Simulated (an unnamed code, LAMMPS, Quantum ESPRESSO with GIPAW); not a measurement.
# 11B and 17O NMR of a model of borate glass, part 3 of 3

LAMMPS, the unnamed code and Quantum ESPRESSO with GIPAW; PBEsol.

So far. Step 3 (Field gradients): The largest coupling is 7.0 MHz, on O26 (bridging B-O-B).

## 5. Shieldings

Level of this step: DFT, PBEsol, plane-wave PAW (pslibrary 1.0.0 recipes), scalar-relativistic, GIPAW shieldings (Quantum ESPRESSO with GIPAW).

Linear response to a magnetic field of long wavelength gives the induced current, and from it the shielding tensor of every atom at once.

Contents of nmr.in:

```
&inputgipaw
  job = 'nmr'
  prefix = 'x'
  tmp_dir = './tmp/'
  restart_mode = 'from_scratch'
  verbosity = 'low'
  q_gipaw = 0.01
  spline_ps = .true.
  conv_threshold = 1.0d-12
  use_nmr_macroscopic_shape = .false.
  pawproj(1) = .true.
  pawproj(2) = .true.
  pawproj(3) = .true.
/
```

Run with:

```bash
$ mpirun -np 4 gipaw.x -in nmr.in > nmr.out
```

The log of the run:

```text
[banner, memory and clock lines left out]
[a note of our patched build left out]

     Parallelizing q-star over 1 images

     IMPORTANT: XC functional enforced from input :
     Exchange-correlation= PBESOL
                           (   1   4  10   8   0   0   0)
     Any further DFT definition will be discarded
     Please, verify this is what you really want

     Check: negative core charge=   -0.000004

     negative rho (up, down):  1.729E-04 0.000E+00
[...]
projs nearly linearly dependent: l=0  n1,n2= 1, 2  s=  0.99168239
[...]
alpha_pv=     76.0240 eV

     spline_ps is .false., expect some extrapolation errors

     q-space interpolation up to    60.00 Rydberg

     GIPAW job: nmr
     NMR macroscopic correction: no
[...]
Computing the magnetic susceptibility     isolve=0    ethr=  0.1000E-11
     Starting from scratch
     k-point #    1 of     1      pool #  1

     End of magnetic susceptibility calculation

     f-sum rule (1st term):
          -230.4067          0.0718          0.0554
             0.0706       -230.3353          0.1908
             0.0551          0.2014       -230.4136

     f-sum rule (2nd term):
            -5.5852         -0.0052          0.0024
            -0.0041         -5.5942         -0.0208
             0.0024         -0.0206         -5.5776

     f-sum rule (should be  -235.9891):
          -235.9919          0.0666          0.0579
             0.0665       -235.9295          0.1700
             0.0575          0.1808       -235.9912

[... susceptibilities left out ...]
     Contributions to the NMR chemical shifts: -------------------------------

     Macroscopic shape contribution in ppm:                    0.00
             0.0000          0.0000          0.0000
             0.0000          0.0000          0.0000
             0.0000          0.0000          0.0000

     Core contribution in ppm:

     Atom  1  B   pos: (  0.811663  0.372550  0.905068)  core sigma:         164.77
     Atom  2  B   pos: (  0.889563  0.107497  0.156312)  core sigma:         164.77
     Atom  3  B   pos: (  0.231327  0.487406  0.046952)  core sigma:         164.77
     Atom  4  B   pos: (  0.699624  0.825531  0.899834)  core sigma:         164.77
     Atom  5  B   pos: (  0.725708  0.051619  0.428829)  core sigma:         164.77
[...]
Atom 12  B   pos: (  0.477788  0.736531  0.413879)  core sigma:         164.77
     Atom 13  Ca  pos: (  0.963905  0.129237  0.701797)  core sigma:        1264.01
     Atom 14  Ca  pos: (  0.285354  0.447564  0.445813)  core sigma:        1264.01
     Atom 15  Ca  pos: (  0.502895  0.176687  0.161370)  core sigma:        1264.01
     Atom 16  Ca  pos: (  0.034420  0.733823  0.108022)  core sigma:        1264.01
     Atom 17  Ca  pos: (  0.342918  0.820994  0.740808)  core sigma:        1264.01
     Atom 18  Ca  pos: (  0.917197  0.364806  0.337440)  core sigma:        1264.01
     Atom 19  O   pos: (  0.753717  0.116017  0.266304)  core sigma:         270.50
     Atom 20  O   pos: (  0.032735  0.123843  0.231891)  core sigma:         270.50
     Atom 21  O   pos: (  0.461937  0.283028  0.629646)  core sigma:         270.50
     Atom 22  O   pos: (  0.541730  0.598812  0.333237)  core sigma:         270.50
     Atom 23  O   pos: (  0.290337  0.212032  0.319572)  core sigma:         270.50
[...]
Atom 42  O   pos: (  0.347195  0.332528  0.894470)  core sigma:         270.50

     Bare contribution in ppm:

     Atom  1  B   pos: (  0.811663  0.372550  0.905068)  bare sigma:         -45.55
[...]
Atom  2  B   pos: (  0.889563  0.107497  0.156312)  bare sigma:         -45.80
[...]
Atom  3  B   pos: (  0.231327  0.487406  0.046952)  bare sigma:         -56.44
[...]
Atom  4  B   pos: (  0.699624  0.825531  0.899834)  bare sigma:         -54.89
[...]
Atom 18  Ca  pos: (  0.917197  0.364806  0.337440)  Total sigma:        1061.00
[...]
Ca     18    anisotropy:    -43.65    eta:    0.4864
[...]
Atom 19  O   pos: (  0.753717  0.116017  0.266304)  Total sigma:         138.29
[...]
O      19    anisotropy:    -60.39    eta:    0.2929
[...]
Atom 20  O   pos: (  0.032735  0.123843  0.231891)  Total sigma:         151.53
[...]
O      20    anisotropy:    -83.94    eta:    0.6114
[...]
Atom 21  O   pos: (  0.461937  0.283028  0.629646)  Total sigma:         129.95
[...]
O      21    anisotropy:    144.22    eta:    0.8934
[...]
Atom 22  O   pos: (  0.541730  0.598812  0.333237)  Total sigma:         153.63
[...]
O      22    anisotropy:   -114.81    eta:    0.8168
[...]
Atom 23  O   pos: (  0.290337  0.212032  0.319572)  Total sigma:          35.83
[...]
O      23    anisotropy:    -98.83    eta:    0.8897
[...]
Atom 24  O   pos: (  0.960415  0.678352  0.628133)  Total sigma:         137.03
[...]
O      24    anisotropy:   -132.92    eta:    0.8718
[...]
Atom 25  O   pos: (  0.826427  0.880726  0.492360)  Total sigma:         132.81
[...]
O      25    anisotropy:    -88.51    eta:    0.7829
[...]
Atom 26  O   pos: (  0.690939  0.319520  0.792151)  Total sigma:         151.30
[...]
O      26    anisotropy:    121.71    eta:    0.7683
[...]
Atom 27  O   pos: (  0.883705  0.635684  0.350182)  Total sigma:          63.86
[...]
O      27    anisotropy:    177.88    eta:    0.5467
[...]
Atom 28  O   pos: (  0.868721 -0.029316  0.041502)  Total sigma:         155.03
[...]
O      28    anisotropy:     59.69    eta:    0.7685
[...]
Atom 29  O   pos: (  0.905007  0.505818  0.841380)  Total sigma:         143.84
[...]
O      29    anisotropy:     82.30    eta:    0.9404
[...]
Atom 30  O   pos: (  0.237807  0.589355  0.826747)  Total sigma:          58.86
[...]
O      30    anisotropy:    128.93    eta:    0.8824
[...]
Atom 31  O   pos: (  0.228956  0.145025  0.708916)  Total sigma:          20.50
[...]
O      31    anisotropy:    283.77    eta:    0.5391
[...]
Atom 32  O   pos: (  0.164804  0.500654  0.197262)  Total sigma:          68.90
[...]
O      32    anisotropy:    179.28    eta:    0.7767
[...]
Atom 33  O   pos: (  0.619994 -0.002970  0.837522)  Total sigma:          57.05
[...]
O      33    anisotropy:    172.52    eta:    0.8076
[...]
Atom 34  O   pos: (  0.346599  0.705160  0.500518)  Total sigma:          48.79
[...]
O      34    anisotropy:    160.28    eta:    0.4529
[...]
Atom 35  O   pos: (  0.698072  0.435374  0.163865)  Total sigma:         147.03
[...]
O      35    anisotropy:     97.11    eta:    0.7451
[...]
Atom 36  O   pos: (  0.545776  0.886973  0.410537)  Total sigma:         167.67
[...]
O      36    anisotropy:     76.15    eta:    0.9382
[...]
Atom 37  O   pos: (  0.899214  0.258969  0.062421)  Total sigma:         149.82
[...]
O      37    anisotropy:    -46.81    eta:    0.3364
[...]
Atom 38  O   pos: (  0.271623  0.004766  0.122496)  Total sigma:          62.10
[...]
O      38    anisotropy:    174.66    eta:    0.5715
[...]
Atom 39  O   pos: (  0.628862  0.701239  0.081520)  Total sigma:         136.24
[...]
O      39    anisotropy:    -64.46    eta:    0.5095
[...]
Atom 40  O   pos: (  0.723080  0.206489  0.531681)  Total sigma:         146.74
[...]
O      40    anisotropy:   -105.13    eta:    0.5562
[...]
Atom 41  O   pos: (  0.021508  0.423293  0.571222)  Total sigma:          63.48
[...]
O      41    anisotropy:    149.84    eta:    0.4315
[...]
Atom 42  O   pos: (  0.347195  0.332528  0.894470)  Total sigma:         127.70
[...]
O      42    anisotropy:   -104.46    eta:    0.9770
[...]
```

This build of gipaw.x prints that it isn't audited and that its numbers are no references by themselves.

The f-sum rule, a check on cutoff and mesh, is missed by at most 0.060 electrons on its diagonal, or 0.001 an atom. Its off-diagonal terms don't vanish on a single k-point.

## 6. NMR parameters atom by atom

To read the numbers as a spectroscopist would, each atom is sorted by its first and second neighbours.

The shieldings hold no macroscopic shape term. Neighbours count within bond cut-offs, each next neighbour once, also across a shared edge; Qn counts bridges to any network cation, and angles are those at anions between two network cations; modifiers count anions within a fixed reach (Li 2.6, Na and Ca 3.0, Sr 3.2, Ba 3.4, K 3.45 Å to O), and bonds to H stay out of an anion's mean; (×n) marks like atoms. Qn is a tetrahedron with n bridging anions; a number in brackets is a coordination number. C_Q is for 11B, 17O and 43Ca.

```csv
atom,surroundings,further,mean bond (Å),bridge angle (°),σ_iso (ppm),span (ppm),C_Q (MHz),η_Q
B1,B[4],next 4 B,1.471,137,88.8,6.5,-0.32,0.60
B2,B[4],next 4 B,1.472,131,88.1,4.7,0.14,0.56
B3,B[3],next 1 B,1.389,125,69.4,41.5,2.37,0.62
B4,B[3],next 2 B,1.379,134,71.8,47.3,2.39,0.53
B5,B[4],next 4 B,1.479,137,87.9,7.4,0.46,0.59
B6,B[3],next 1 B,1.379,142,68.9,36.1,2.31,0.55
B7,B[3],next 3 B,1.373,138,74.9,6.2,2.39,0.18
B8,B[3],next 2 B,1.384,126,68.6,49.2,2.66,0.49
B9,B[3],next 2 B,1.377,131,71.2,39.2,2.37,0.32
B10,B[3],next 3 B,1.374,140,75.8,12.2,2.37,0.11
B11,B[3],next 2 B,1.390,126,68.9,32.2,2.59,0.22
B12,B[3],next 2 B,1.379,137,71.4,47.2,2.31,0.64
Ca13,Ca[7],-,2.452,-,1061,96,3.56,0.06
Ca14,Ca[6],-,2.404,-,1050,111,6.55,0.32
Ca15,Ca[8],-,2.530,-,1051,142,5.19,0.42
Ca16,Ca[7],-,2.416,-,1033,74,-3.16,0.66
Ca17,Ca[5],-,2.297,-,1027,79,4.19,0.80
Ca18,Ca[8],-,2.451,-,1061,51,2.76,0.80
O19,bridging B-O-B,near 2 Ca,1.465,133,138.3,-,-6.11,0.40
O20,bridging B-O-B,near 2 Ca,1.431,142,151.5,-,-6.28,0.04
O21,bridging B-O-B,near 1 Ca,1.410,127,129.9,-,6.86,0.74
O22,bridging B-O-B,near 1 Ca,1.406,131,153.6,-,-5.51,0.16
O23,non-bridging B-O,near 2 Ca,1.350,-,35.8,-,-3.20,0.97
O24,bridging B-O-B,-,1.407,126,137.0,-,-5.82,0.97
O25,bridging B-O-B,near 1 Ca,1.427,136,132.8,-,-6.18,0.39
O26,bridging B-O-B,near 2 Ca,1.397,159,151.3,-,-6.96,0.44
O27,non-bridging B-O,near 2 Ca,1.337,-,63.9,-,3.82,0.59
O28,bridging B-O-B,near 2 Ca,1.462,113,155.0,-,-5.32,0.90
O29,bridging B-O-B,near 1 Ca,1.425,127,143.8,-,-6.21,0.76
O30,non-bridging B-O,near 2 Ca,1.357,-,58.9,-,3.40,0.78
O31,non-bridging B-O,near 2 Ca,1.328,-,20.5,-,5.36,0.10
O32,non-bridging B-O,near 3 Ca,1.372,-,68.9,-,4.08,0.75
O33,non-bridging B-O,near 2 Ca,1.338,-,57.1,-,4.50,0.35
O34,non-bridging B-O,near 2 Ca,1.334,-,48.8,-,3.98,0.23
O35,bridging B-O-B,near 2 Ca,1.447,126,147.0,-,-5.26,0.15
O36,bridging B-O-B,near 1 Ca,1.402,143,167.7,-,-6.85,0.50
O37,bridging B-O-B,near 2 Ca,1.481,137,149.8,-,-6.45,0.19
O38,non-bridging B-O,near 3 Ca,1.376,-,62.1,-,-2.88,0.99
O39,bridging B-O-B,-,1.360,156,136.2,-,-6.72,0.45
O40,bridging B-O-B,near 2 Ca,1.464,136,146.7,-,-5.83,0.68
O41,non-bridging B-O,near 3 Ca,1.363,-,63.5,-,3.47,0.95
O42,bridging B-O-B,near 1 Ca,1.418,125,127.7,-,6.34,0.94
```

Gathered by surroundings (P_Q = |C_Q| (1 + η²/3)^½):

```csv
nucleus,surroundings,atoms,scale,mean (ppm),range (ppm),mean P_Q (MHz)
11B,B[3],9,σ_iso,71.2,68.6 to 75.8,2.50
11B,B[4],3,σ_iso,88.2,87.9 to 88.8,0.32
17O,non-bridging B-O,9,σ_iso,53.3,20.5 to 68.9,4.13
17O,bridging B-O-B,15,σ_iso,144.6,127.7 to 167.7,6.52
43Ca,Ca[5],1,σ_iso,1027,-,4.62
43Ca,Ca[7],2,σ_iso,1047,1033 to 1061,3.47
43Ca,Ca[6],1,σ_iso,1050,-,6.66
43Ca,Ca[8],2,σ_iso,1056,1051 to 1061,4.19
```

## 7. Results

```
non-bridging anions per network cation : 0.75
share of four-coordinate boron         : 3 of 12
11B, B with 3 neighbours               : 9 atoms, mean σ_iso 71.2 ppm, mean P_Q 2.50 MHz
11B, B with 4 neighbours               : 3 atoms, mean σ_iso 88.2 ppm, mean P_Q 0.32 MHz
17O, non-bridging B-O                  : 9 atoms, mean σ_iso 53.3 ppm, mean P_Q 4.13 MHz
17O, bridging B-O-B                    : 15 atoms, mean σ_iso 144.6 ppm, mean P_Q 6.52 MHz
43Ca, Ca with 5 neighbours             : 1 atom, mean σ_iso 1027 ppm, mean P_Q 4.62 MHz
43Ca, Ca with 7 neighbours             : 2 atoms, mean σ_iso 1047 ppm, mean P_Q 3.47 MHz
43Ca, Ca with 6 neighbours             : 1 atom, mean σ_iso 1050 ppm, mean P_Q 6.66 MHz
43Ca, Ca with 8 neighbours             : 2 atoms, mean σ_iso 1056 ppm, mean P_Q 4.19 MHz
```

**Reading.** The 42 atoms fall into 8 classes of surroundings; 11B covers σ_iso 68.6 to 88.8 ppm over B[3] and B[4]. Higher coordination shields B: the mean shift (read from the shieldings) drops by 17 ppm for each further neighbour. Planar BO3 has the far larger coupling (P_Q 2.5 against 0.3 MHz), which broadens its line and pulls it towards the narrow BO4 line, the more so the weaker the magnet. Non-bridging oxygens have smaller couplings than bridging ones (mean P_Q 4.1 against 6.5 MHz), as their bonds to the modifiers are more ionic. The 43Ca classes overlap, and bond length explains only part of their spread (correlation with the shift (read from the shieldings) -0.69 over 6 atoms). Over the 9 sites of class B[3], σ_iso falls with the mean bond length, by 3.6 ppm for each 0.01 Å (correlation -0.81). The cell shrank by 11.9 % in volume. A cell this small, quenched at 20 K/ps, samples local units but gives no reliable shares of them. Strain and the lack of motion tend to raise the couplings of tetrahedral and modifier sites above measured ones. In tests on four oxide crystals this set-up gave field gradients 4 to 9 % above those of a second PAW code at oxygen, and 6 % below at Al in corundum. Semilocal functionals place the empty d states of Ca too low, which deshields neighbouring O and F too much. The response used a single k-point, (¼, ¼, ¼). In tests on three oxide cells of about 25 atoms that left errors of 1 to 3.5 ppm on Si and Al, under 1 ppm on B, Li and H and 5 to 12 ppm on O (r.m.s., against a shifted 2×2×2 mesh); other nuclei were not tested. Spans missed by up to 10 ppm on Si and Al and by tens of ppm on O, so none are given for anions.

[Banner, clock, file and message-heading lines were taken out of the pw.x and gipaw.x logs.]

[Logs are printed without paths, hosts, clocks, repeated set-up lines and the standing remarks that a program may print on its own settings, such as how far it seeks lower states.]

[Hosts, paths, dates, database ids (printed as entryN), source tags and the programs' standing remarks are cut or masked in the printed files.]

[Where a shifted k mesh is named, it is that of the shielding runs; field gradients and relaxations by the unnamed code can have run on the unshifted mesh.]

[This study's Quantum ESPRESSO runs used a patched development version (8.0dev).]
